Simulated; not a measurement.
# A single-molecule junction: 2,6-anthraquinone with thiolate ends, between Au (111) faces with adatoms

Wanted: the relaxed junction, T(E), conductance and thermopower.

Calculated with an electronic-structure code; DFT PBE, plane waves, PAW; relaxation of a junction, electrodes held but for their tips, in the first sound run; inputs show where later runs differ.

**1. The starting structure**

The cell holds 71 atoms: 47 Au, 2 S, 14 C, 2 O and 6 H. Cell: a = 8.825 Å, b = 8.825 Å, c = 27.226 Å, α = 90.0°, β = 90.0°, γ = 60.0°. Electrodes: Au (111) 3x3 face with an adatom; the apex atoms were set 13.152 Å apart; the free molecule is O=C1c2ccc(S)cc2C(=O)c2ccc(S)cc21. Regions: lower lead, 28 atoms (28 Au); bridge, 24 atoms (2 S, 14 C, 2 O and 6 H); upper lead, 19 atoms (19 Au). The structure is stacked along c, and the current runs across the ab planes.

**2. Relaxing the junction**

The bridge and the electrodes' tips relax, while 45 atoms stay at the lead's spacing, so that the ends still repeat as a lead.

input.yaml

```yaml
crystal:
  lattice:
    - [8.8246926292, 0.0, 0.0]
    - [4.4123463146, 7.6424079975, 0.0]
    - [0.0, 0.0, 27.2262976495]
  atoms:
    - { symbol: Au, position: [0.833333333, 0.833333333, 0.0] }
    - { symbol: Au, position: [0.833333333, 0.166666667, 0.0] }
    - { symbol: Au, position: [0.833333333, 0.5, 0.0] }
    - { symbol: Au, position: [0.166666667, 0.833333333, 0.0] }
    - { symbol: Au, position: [0.166666667, 0.166666667, 0.0] }
    - { symbol: Au, position: [0.166666667, 0.5, 0.0] }
    - { symbol: Au, position: [0.5, 0.833333333, 0.0] }
    - { symbol: Au, position: [0.5, 0.166666667, 0.0] }
    - { symbol: Au, position: [0.5, 0.5, 0.0] }
    - { symbol: Au, position: [0.944444444, 0.944444444, 0.088215341] }
    - { symbol: Au, position: [0.944444444, 0.277777778, 0.088215341] }
    - { symbol: Au, position: [0.944444444, 0.611111111, 0.088215341] }
    - { symbol: Au, position: [0.277777778, 0.944444444, 0.088215341] }
    - { symbol: Au, position: [0.277777778, 0.277777778, 0.088215341] }
    - { symbol: Au, position: [0.277777778, 0.611111111, 0.088215341] }
    - { symbol: Au, position: [0.611111111, 0.944444444, 0.088215341] }
    - { symbol: Au, position: [0.611111111, 0.277777778, 0.088215341] }
    - { symbol: Au, position: [0.611111111, 0.611111111, 0.088215341] }
    - { symbol: Au, position: [0.055555556, 0.055555556, 0.176430681] }
    - { symbol: Au, position: [0.055555556, 0.388888889, 0.176430681] }
    - { symbol: Au, position: [0.055555556, 0.722222222, 0.176430681] }
    - { symbol: Au, position: [0.388888889, 0.055555556, 0.176430681] }
    - { symbol: Au, position: [0.388888889, 0.388888889, 0.176430681] }
    - { symbol: Au, position: [0.388888889, 0.722222222, 0.176430681] }
    - { symbol: Au, position: [0.722222222, 0.055555556, 0.176430681] }
    - { symbol: Au, position: [0.722222222, 0.388888889, 0.176430681] }
    - { symbol: Au, position: [0.722222222, 0.722222222, 0.176430681] }
    - { symbol: Au, position: [0.5, 0.5, 0.258470948] }
    - { symbol: S, position: [0.400132991, 0.359968938, 0.310619811] }
    - { symbol: C, position: [0.477511956, 0.402281246, 0.366339921] }
    - { symbol: C, position: [0.636447192, 0.401117011, 0.367665697] }
    - { symbol: C, position: [0.696988528, 0.433101531, 0.411705062] }
    - { symbol: C, position: [0.598739164, 0.465956079, 0.454775989] }
    - { symbol: C, position: [0.663824591, 0.499457245, 0.501142336] }
    - { symbol: O, position: [0.80293819, 0.498813138, 0.502005222] }
    - { symbol: C, position: [0.55930738, 0.53359469, 0.546368881] }
    - { symbol: C, position: [0.619928909, 0.565717092, 0.59056112] }
    - { symbol: C, position: [0.522451731, 0.597751648, 0.633661176] }
    - { symbol: C, position: [0.36351716, 0.598914593, 0.632335477] }
    - { symbol: C, position: [0.302977074, 0.566927435, 0.588296283] }
    - { symbol: C, position: [0.40122712, 0.534071316, 0.545225444] }
    - { symbol: C, position: [0.336142548, 0.500568415, 0.498859203] }
    - { symbol: O, position: [0.197030512, 0.501209409, 0.497996524] }
    - { symbol: C, position: [0.440658567, 0.466433425, 0.453632502] }
    - { symbol: C, position: [0.380035653, 0.434313929, 0.409440101] }
    - { symbol: S, position: [0.599828457, 0.640067862, 0.68938108] }
    - { symbol: H, position: [0.715233291, 0.374674058, 0.334642112] }
    - { symbol: H, position: [0.821021543, 0.431832802, 0.412258751] }
    - { symbol: H, position: [0.743421529, 0.565603259, 0.591197596] }
    - { symbol: H, position: [0.28473067, 0.625358615, 0.665359019] }
    - { symbol: H, position: [0.178944338, 0.568195496, 0.587742678] }
    - { symbol: H, position: [0.256542562, 0.434428749, 0.408803554] }
    - { symbol: Au, position: [0.5, 0.5, 0.741529052] }
    - { symbol: Au, position: [0.277777778, 0.277777778, 0.823569319] }
    - { symbol: Au, position: [0.277777778, 0.611111111, 0.823569319] }
    - { symbol: Au, position: [0.277777778, 0.944444444, 0.823569319] }
    - { symbol: Au, position: [0.611111111, 0.277777778, 0.823569319] }
    - { symbol: Au, position: [0.611111111, 0.611111111, 0.823569319] }
    - { symbol: Au, position: [0.611111111, 0.944444444, 0.823569319] }
    - { symbol: Au, position: [0.944444444, 0.277777778, 0.823569319] }
    - { symbol: Au, position: [0.944444444, 0.611111111, 0.823569319] }
    - { symbol: Au, position: [0.944444444, 0.944444444, 0.823569319] }
    - { symbol: Au, position: [0.388888889, 0.388888889, 0.911784659] }
    - { symbol: Au, position: [0.388888889, 0.722222222, 0.911784659] }
    - { symbol: Au, position: [0.388888889, 0.055555556, 0.911784659] }
    - { symbol: Au, position: [0.722222222, 0.388888889, 0.911784659] }
    - { symbol: Au, position: [0.722222222, 0.722222222, 0.911784659] }
    - { symbol: Au, position: [0.722222222, 0.055555556, 0.911784659] }
    - { symbol: Au, position: [0.055555556, 0.388888889, 0.911784659] }
    - { symbol: Au, position: [0.055555556, 0.722222222, 0.911784659] }
    - { symbol: Au, position: [0.055555556, 0.055555556, 0.911784659] }
kpoints:
  mp_grid: { grid: [2, 2, 1] }
scf:
  occupations: { method: fermi_dirac, width: 0.1 }
hamiltonian:
  xc: pbe
relax:
  constraints:
    - { sites: [0, 1, 2, 3, 4, 5, 6, 7, 8, 9, 10, 11, 12, 13, 14, 15, 16, 17, 18, 19, 20, 21, 22, 23, 24, 25, 26, 53, 54, 55, 56, 57, 58, 59, 60, 61, 62, 63, 64, 65, 66, 67, 68, 69, 70] }
  f_tol: 0.05
  max_steps: 35
```

Launch:

```
> dft run input.yaml --threads 8 --pin off --max-ram 16384MiB --backend cpu --events-out ev --progress --plain --runs-dir out
```

Numbers of over 12 decimals in the logs are rounded to 6 here.

Log:

```text
Warning: at least one further symmetry operation maps every atom of the structure, as the run holds it, onto an atom to within 3.78e-5 (fractional), and is not used: no operation is sought that the atoms, as the run holds them, miss by more than 2.00e-5, twice crystal.symmetry.tolerance (1.0e-5). The run uses 1 unitary operations. The run imposes no operation that its atoms and lattice do not hold. Figures that only  [...]
Engine: dft, aarch64-unknown-linux-gnu
Pseudopotentials: kind: paw
Pseudopotential: Au, paw, valence charge 19, recommended cutoff 420 eV (normal), Au.paw
Pseudopotential: S, paw, valence charge 6, recommended cutoff 420 eV (normal), S.paw
Pseudopotential: C, paw, valence charge 4, recommended cutoff 420 eV (normal), C.paw
Pseudopotential: O, paw, valence charge 6, recommended cutoff 420 eV (normal), O.paw
Pseudopotential: H, paw, valence charge 1, recommended cutoff 420 eV (normal), H.paw
Functional definition: PBE
  parameter kappa = 0.804
  parameter beta = 0.066725
  exchange = pbe_x(kappa = kappa, mu = beta*pi^2/3)
  correlation = pbe_c(beta = beta)
Crystal: 71 atoms, lattice volume = 1836.193 Å³
Basis set: ecut = 420 eV, 35893 PW (Γ), exchange–correlation on 120×120×384 points (8 copies of the dense FFT grid, shifted against one another)
Bands: 588, of which v1, the nominal top of the filled ones, is band 490 counted from 1 (489 counted from 0)
Symmetry: 1 space group operations
Space group: P1 (ITA 1), of the structure as read, at distance tolerance 1.2e-4 Å
k-points: 4
Non-local potential: Au, projectors of the file, l = 0: 3, l = 1: 2, l = 2: 2, l = 3: 1
Non-local potential: S, projectors of the file, l = 0: 2, l = 1: 2, l = 2: 2
Non-local potential: C, projectors of the file, l = 0: 2, l = 1: 2, l = 2: 1
Non-local potential: O, projectors of the file, l = 0: 2, l = 1: 2, l = 2: 1
Non-local potential: H, projectors of the file, l = 0: 2, l = 1: 1
PAW form: soft (Blöchl's): semilocal exchange-correlation on the pseudo side does not see the compensation charge
PAW one-centre angular grid: Au, 590 points (default); XC on 64 Gauss nodes
PAW one-centre angular grid: S, 110 points (default); XC on 64 Gauss nodes
PAW one-centre angular grid: C, 110 points (default); XC on 64 Gauss nodes
PAW one-centre angular grid: O, 110 points (default); XC on 64 Gauss nodes
PAW one-centre angular grid: H, 110 points (default); XC on 64 Gauss nodes
Initial density: superposition of atomic densities (neutral atoms: chi_scale 0, normalization atom), corrected by the library's trained network
Initial wavefunctions: pseudopotential atomic-orbital guess
Functional: x = pbe(κ = 0.804, μ = 0.219515), c = pbe(β = 0.066725)
SCF iter   1: F=—  HF=-624554.449630 eV  |F-HF|=—  |Δ(HF+E_count)|=         —  Δρ=4.56e-3  dr2=6.53e0  ethr=1.77e-3  ⟨swp⟩=6.0  Hψ=9054  notcnv=0  defer=44
preconditioner: auto → LDOS  [metal: Δε(μ)=0.014 eV  Ē_g=9.127 eV  σ=0.100 eV  W_gap=0.03  n_scr=446 (ndim 8)  ℏωp=21.3 eV  f_vac=0.396  D(μ)=34.57/eV (n_scr^D=212)  β→1.0]
SCF iter   2: F=—  HF=-624554.313745 eV  |F-HF|=—  |Δ(HF+E_count)|=   1.36e-1  Δρ=8.94e-3  dr2=5.03e0  ethr=6.67e-4  ⟨swp⟩=2.0  Hψ=4027  notcnv=0  defer=265
SCF iter   3: F=—  HF=-624554.087914 eV  |F-HF|=—  |Δ(HF+E_count)|=   2.26e-1  Δρ=1.54e-3  dr2=3.86e-1  ethr=5.14e-4  ⟨swp⟩=2.0  Hψ=3456  notcnv=0  defer=250
SCF iter   4: F=—  HF=-624554.095603 eV  |F-HF|=—  |Δ(HF+E_count)|=   7.69e-3  Δρ=1.59e-3  dr2=1.43e-1  ethr=3.94e-5  ⟨swp⟩=2.0  Hψ=3340  notcnv=0  defer=250
SCF iter   5: F=—  HF=-624554.076773 eV  |F-HF|=—  |Δ(HF+E_count)|=   1.88e-2  Δρ=8.05e-4  dr2=6.58e-2  ethr=1.46e-5  ⟨swp⟩=2.0  Hψ=3890  notcnv=0  defer=250
SCF iter   6: F=—  HF=-624554.073683 eV  |F-HF|=—  |Δ(HF+E_count)|=   3.09e-3  Δρ=4.76e-4  dr2=2.22e-2  ethr=6.72e-6  ⟨swp⟩=1.5  Hψ=2080  notcnv=0  defer=250
SCF iter   7: F=—  HF=-624554.075685 eV  |F-HF|=—  |Δ(HF+E_count)|=   2.00e-3  Δρ=2.89e-4  dr2=4.84e-3  ethr=2.27e-6  ⟨swp⟩=2.0  Hψ=3201  notcnv=0  defer=250
SCF iter   8: F=—  HF=-624554.075132 eV  |F-HF|=—  |Δ(HF+E_count)|=   5.53e-4  Δρ=9.30e-5  dr2=6.54e-4  ethr=4.94e-7  ⟨swp⟩=2.2  Hψ=3466  notcnv=0  defer=250
SCF iter   9: F=—  HF=-624554.075056 eV  |F-HF|=—  |Δ(HF+E_count)|=   7.56e-5  Δρ=5.01e-5  dr2=1.45e-4  ethr=6.68e-8  ⟨swp⟩=2.0  Hψ=3284  notcnv=0  defer=250
SCF iter  10: F=-624554.075020 eV  HF=-624554.075035 eV  |F-HF|=1.49e-5  |Δ(HF+E_count)|=   2.14e-5  Δρ=1.63e-5  dr2=1.63e-5  ethr=6.38e-9  ⟨swp⟩=2.8  Hψ=6809  notcnv=0
SCF 1 converged in 10 iterations: F = -624554.075020 eV  dr2 = 1.63e-5
  greatest PAW one-centre occupation: 1.000 electrons in one spin orbital (limit 2), on the Au atom at site 56 (counted from 0), in its partial waves of l = 0
relax step   1: F+E_penalty+E_count = -624554.07502027 eV  Δ(F+E_penalty+E_count) = +0.000e0 eV  max|allowed force component| = 8.372e-1 eV/Å  Δτ_max = 0.0000 Å  (10 SCF iters, dr2 threshold 6.25e-5 eV, accepted)
Initial density: handed on by an earlier stage of this run
Initial wavefunctions: those handed on with the density
iter 1 solved again at ethr=3.72e-5 eV; its pass at ethr=3.10e-3 eV (dr2=3.64e-1 eV) is discarded
SCF iter   1: F=—  HF=-624554.327032 eV  |F-HF|=—  |Δ(HF+E_count)|=         —  Δρ=4.79e-3  dr2=3.08e-1  ethr=3.72e-5  ⟨swp⟩=2.0  Hψ=8638  notcnv=0  defer=267
preconditioner: auto → LDOS  [metal: Δε(μ)=0.038 eV  Ē_g=9.234 eV  σ=0.100 eV  W_gap=0.09  n_scr=446 (ndim 8)  ℏωp=21.3 eV  f_vac=0.398  D(μ)=31.12/eV (n_scr^D=176)  β→1.0]
SCF iter   2: F=—  HF=-624554.303509 eV  |F-HF|=—  |Δ(HF+E_count)|=   2.35e-2  Δρ=2.29e-3  dr2=1.43e-1  ethr=3.15e-5  ⟨swp⟩=3.0  Hψ=4021  notcnv=0  defer=267
SCF iter   3: F=—  HF=-624554.267527 eV  |F-HF|=—  |Δ(HF+E_count)|=   3.60e-2  Δρ=9.70e-4  dr2=2.39e-2  ethr=1.46e-5  ⟨swp⟩=3.0  Hψ=4406  notcnv=0  defer=267
SCF iter   4: F=—  HF=-624554.265694 eV  |F-HF|=—  |Δ(HF+E_count)|=   1.83e-3  Δρ=2.93e-4  dr2=2.28e-3  ethr=2.44e-6  ⟨swp⟩=2.0  Hψ=3632  notcnv=0  defer=267
SCF iter   5: F=—  HF=-624554.265225 eV  |F-HF|=—  |Δ(HF+E_count)|=   4.69e-4  Δρ=7.13e-5  dr2=2.08e-4  ethr=2.33e-7  ⟨swp⟩=2.0  Hψ=3442  notcnv=0  defer=267
SCF iter   6: F=-624554.265189 eV  HF=-624554.265214 eV  |F-HF|=2.52e-5  |Δ(HF+E_count)|=   1.07e-5  Δρ=2.97e-5  dr2=3.30e-5  ethr=4.47e-9  ⟨swp⟩=3.0  Hψ=8766  notcnv=0
SCF 2 converged in 6 iterations: F = -624554.265189 eV  dr2 = 3.30e-5
  greatest PAW one-centre occupation: 1.000 electrons in one spin orbital (limit 2), on the Au atom at site 0 (counted from 0), in its partial waves of l = 0
[...]
E_ewald      = 433794.659903
  E_smearing   = -0.986830  (= −TS)
  E_closure    = 0.000000  (closes the sum)
  Σ components = -624554.446209   (vs F -624554.446209, Δ=0.00e0)
--- Forces (eV/Å), atoms counted from 1 ---
  atom   1  Au     0.00018982    -0.02899513    -0.01434895
  atom   2  Au     0.00364592    -0.00043015    -0.00620293
  atom   3  Au     0.03540444     0.00061260     0.00026776
  atom   4  Au    -0.00364549     0.00043045     0.00620350
  atom   5  Au    -0.00018839     0.02899321     0.01434883
  atom   6  Au    -0.03540514    -0.00061099    -0.00026670
  atom   7  Au     0.00110578    -0.00509840     0.00565384
  atom   8  Au    -0.00110753     0.00509856    -0.00565414
  atom   9  Au     0.00000084     0.00000060     0.00000194
  atom  10  Au     0.00707383    -0.00990926    -0.23586602
  atom  11  Au    -0.07523825     0.02646367    -0.14693949
  atom  12  Au     0.00028834     0.02492743    -0.20151873
  atom  13  Au    -0.00524140    -0.06589068    -0.19285797
  atom  14  Au     0.06869213     0.03063255    -0.15823421
  atom  15  Au     0.01414363     0.00214999    -0.31827514
  atom  16  Au     0.00134292    -0.01396744    -0.24148542
  atom  17  Au     0.00446074     0.02066778    -0.27515522
  atom  18  Au    -0.01329706    -0.00018104    -0.32017782
  atom  19  Au    -0.00469409     0.00985785     0.07664975
  atom  20  Au     0.00636614    -0.00450858     0.10016241
  atom  21  Au    -0.07818712     0.04502112     0.13269863
  atom  22  Au     0.00369976     0.01044905     0.08957984
  atom  23  Au    -0.45706316    -0.16833346    -0.06882408
  atom  24  Au     0.01111686     0.29274491     0.33089657
  atom  25  Au     0.00881830    -0.16039369     0.06618334
  atom  26  Au     0.47079109    -0.16414536    -0.06509477
  atom  27  Au     0.06439664     0.04099714     0.14745826
  atom  28  Au     0.00216001    -0.00453538    -0.00131918
  atom  29  S     -0.00153522     0.00679578     0.00150168
  atom  30  C      0.00049726    -0.00358755    -0.00241316
  atom  31  C      0.00336666     0.00307480    -0.00337630
  atom  32  C     -0.00128974     0.00353667     0.00436963
  atom  33  C      0.00558676    -0.00310663    -0.00471079
  atom  34  C      0.02194729     0.01244419     0.00790009
  atom  35  O     -0.01992445    -0.00562852    -0.00708560
  atom  36  C      0.00234716    -0.00210352    -0.00200011
  atom  37  C      0.00268706     0.00301605     0.00383597
  atom  38  C     -0.00049645     0.00359052     0.00241675
  atom  39  C     -0.00336500    -0.00307869     0.00338228
  atom  40  C      0.00128300    -0.00353613    -0.00437320
[...]
atom  60  Au     0.07817994    -0.04501945    -0.13270513
  atom  61  Au    -0.00636369     0.00450795    -0.10016179
  atom  62  Au     0.00469472    -0.00985661    -0.07665368
  atom  63  Au     0.01329572     0.00018035     0.32017794
  atom  64  Au    -0.00445891    -0.02066944     0.27515237
  atom  65  Au    -0.00134249     0.01396781     0.24148510
  atom  66  Au    -0.01414610    -0.00214807     0.31827477
  atom  67  Au    -0.06869423    -0.03063096     0.15823340
  atom  68  Au     0.00524077     0.06588928     0.19285925
  atom  69  Au    -0.00028517    -0.02492930     0.20151961
  atom  70  Au     0.07523917    -0.02646337     0.14693605
  atom  71  Au    -0.00707396     0.00990834     0.23586758
  max |Σ_I F_I| component: 2.10e-6 eV/Å
--- Relaxed structure (19 steps of the walk, 19 accepted, 0 SCFs on fresh bases) ---
  F+E_penalty+E_count = -624554.44620861 eV   max|allowed force component| = 2.195e-2 eV/Å
  atoms:
    - { symbol: Au, position: [0.833333, 0.833333, 0.0] }
    - { symbol: Au, position: [0.833333, 0.166667, 0.0] }
    - { symbol: Au, position: [0.833333, 0.5, 0.0] }
    - { symbol: Au, position: [0.166666667, 0.833333, 0.0] }
    - { symbol: Au, position: [0.166666667, 0.166667, 0.0] }
    - { symbol: Au, position: [0.166666667, 0.5, 0.0] }
    - { symbol: Au, position: [0.500000, 0.833333, 0.0] }
    - { symbol: Au, position: [0.5, 0.166667, 0.0] }
    - { symbol: Au, position: [0.5, 0.5, 0.0] }
    - { symbol: Au, position: [0.944444, 0.944444, 0.088215341] }
    - { symbol: Au, position: [0.944444, 0.277778, 0.088215341] }
    - { symbol: Au, position: [0.944444, 0.611111, 0.088215341] }
    - { symbol: Au, position: [0.277778, 0.944444, 0.088215341] }
    - { symbol: Au, position: [0.277777778, 0.277778, 0.088215341] }
    - { symbol: Au, position: [0.277777778, 0.611111, 0.088215341] }
    - { symbol: Au, position: [0.611111111, 0.944444, 0.088215341] }
    - { symbol: Au, position: [0.611111111, 0.277778, 0.088215341] }
    - { symbol: Au, position: [0.611111111, 0.611111, 0.088215341] }
    - { symbol: Au, position: [0.055556, 0.055555556, 0.176430681] }
    - { symbol: Au, position: [0.055556, 0.388889, 0.176430681] }
    - { symbol: Au, position: [0.055556, 0.722222, 0.176430681] }
    - { symbol: Au, position: [0.388888889, 0.055555556, 0.176430681] }
    - { symbol: Au, position: [0.388888889, 0.388889, 0.176430681] }
    - { symbol: Au, position: [0.388889, 0.722222, 0.176430681] }
    - { symbol: Au, position: [0.722222, 0.055555556, 0.176430681] }
    - { symbol: Au, position: [0.722222, 0.388889, 0.176430681] }
    - { symbol: Au, position: [0.722222, 0.722222, 0.176430681] }
    - { symbol: Au, position: [0.503402, 0.498427, 0.255492] }
    - { symbol: S, position: [0.594968, 0.272509, 0.311047] }
    - { symbol: C, position: [0.608256, 0.357459, 0.368531] }
    - { symbol: C, position: [0.749462, 0.382416, 0.381026] }
    - { symbol: C, position: [0.760990, 0.437510, 0.427894] }
    - { symbol: C, position: [0.632677, 0.468495, 0.463208] }
    - { symbol: C, position: [0.648265, 0.526409, 0.513142] }
    - { symbol: O, position: [0.770504, 0.548848, 0.524539] }
    - { symbol: C, position: [0.508427, 0.556621, 0.549201] }
    - { symbol: C, position: [0.519986, 0.611285, 0.596366] }
    - { symbol: C, position: [0.391715, 0.642569, 0.631472] }
    - { symbol: C, position: [0.250507, 0.617615, 0.618977] }
    - { symbol: C, position: [0.238976, 0.562527, 0.572108] }
    - { symbol: C, position: [0.367287, 0.531545, 0.536794] }
    - { symbol: C, position: [0.351697, 0.473633, 0.486860] }
    - { symbol: O, position: [0.229456, 0.451199, 0.475462] }
    - { symbol: C, position: [0.491538, 0.443417, 0.450801] }
    - { symbol: C, position: [0.479982, 0.388747, 0.403636] }
    - { symbol: S, position: [0.405009, 0.727507, 0.688957] }
    - { symbol: H, position: [0.849552, 0.356828, 0.353635] }
    - { symbol: H, position: [0.869535, 0.456737, 0.438386] }
    - { symbol: H, position: [0.630056, 0.629801, 0.605223] }
    - { symbol: H, position: [0.150419, 0.643199, 0.646368] }
    - { symbol: H, position: [0.130430, 0.543302, 0.561616] }
    - { symbol: H, position: [0.369913, 0.370230, 0.394779] }
    - { symbol: Au, position: [0.496597, 0.501574, 0.744508] }
    - { symbol: Au, position: [0.277777778, 0.277778, 0.823569] }
    - { symbol: Au, position: [0.277777778, 0.611111, 0.823569] }
    - { symbol: Au, position: [0.277778, 0.944444, 0.823569] }
    - { symbol: Au, position: [0.611111111, 0.277778, 0.823569] }
    - { symbol: Au, position: [0.611111111, 0.611111, 0.823569] }
    - { symbol: Au, position: [0.611111111, 0.944444, 0.823569] }
    - { symbol: Au, position: [0.944444, 0.277778, 0.823569] }
    - { symbol: Au, position: [0.944444, 0.611111, 0.823569] }
    - { symbol: Au, position: [0.944444, 0.944444, 0.823569] }
    - { symbol: Au, position: [0.388888889, 0.388889, 0.911785] }
    - { symbol: Au, position: [0.388889, 0.722222, 0.911785] }
    - { symbol: Au, position: [0.388888889, 0.055555556, 0.911785] }
    - { symbol: Au, position: [0.722222, 0.388889, 0.911785] }
    - { symbol: Au, position: [0.722222, 0.722222, 0.911785] }
    - { symbol: Au, position: [0.722222, 0.055555556, 0.911785] }
    - { symbol: Au, position: [0.055556, 0.388889, 0.911785] }
    - { symbol: Au, position: [0.055556, 0.722222, 0.911785] }
    - { symbol: Au, position: [0.055556, 0.055555556, 0.911785] }
[key lines of the parts left out:]
SCF converged after 4 iterations
Free energy (F): -624554.446209 eV
Fermi energy:    7.058823 eV
```

Wall time 28 min (8 threads of Arm Neoverse N1, shared host); peak memory 12 GiB.

This run has no spin polarisation although its electron count is odd.

(Continued in part 2 of 3.)

[Logs are printed without paths, hosts, clocks, repeated set-up lines and the standing remarks that a program may print on its own settings, such as how far it seeks lower states.]

[Hosts, paths, dates, database ids (printed as entryN), source tags and the programs' standing remarks are cut or masked in the printed files.]
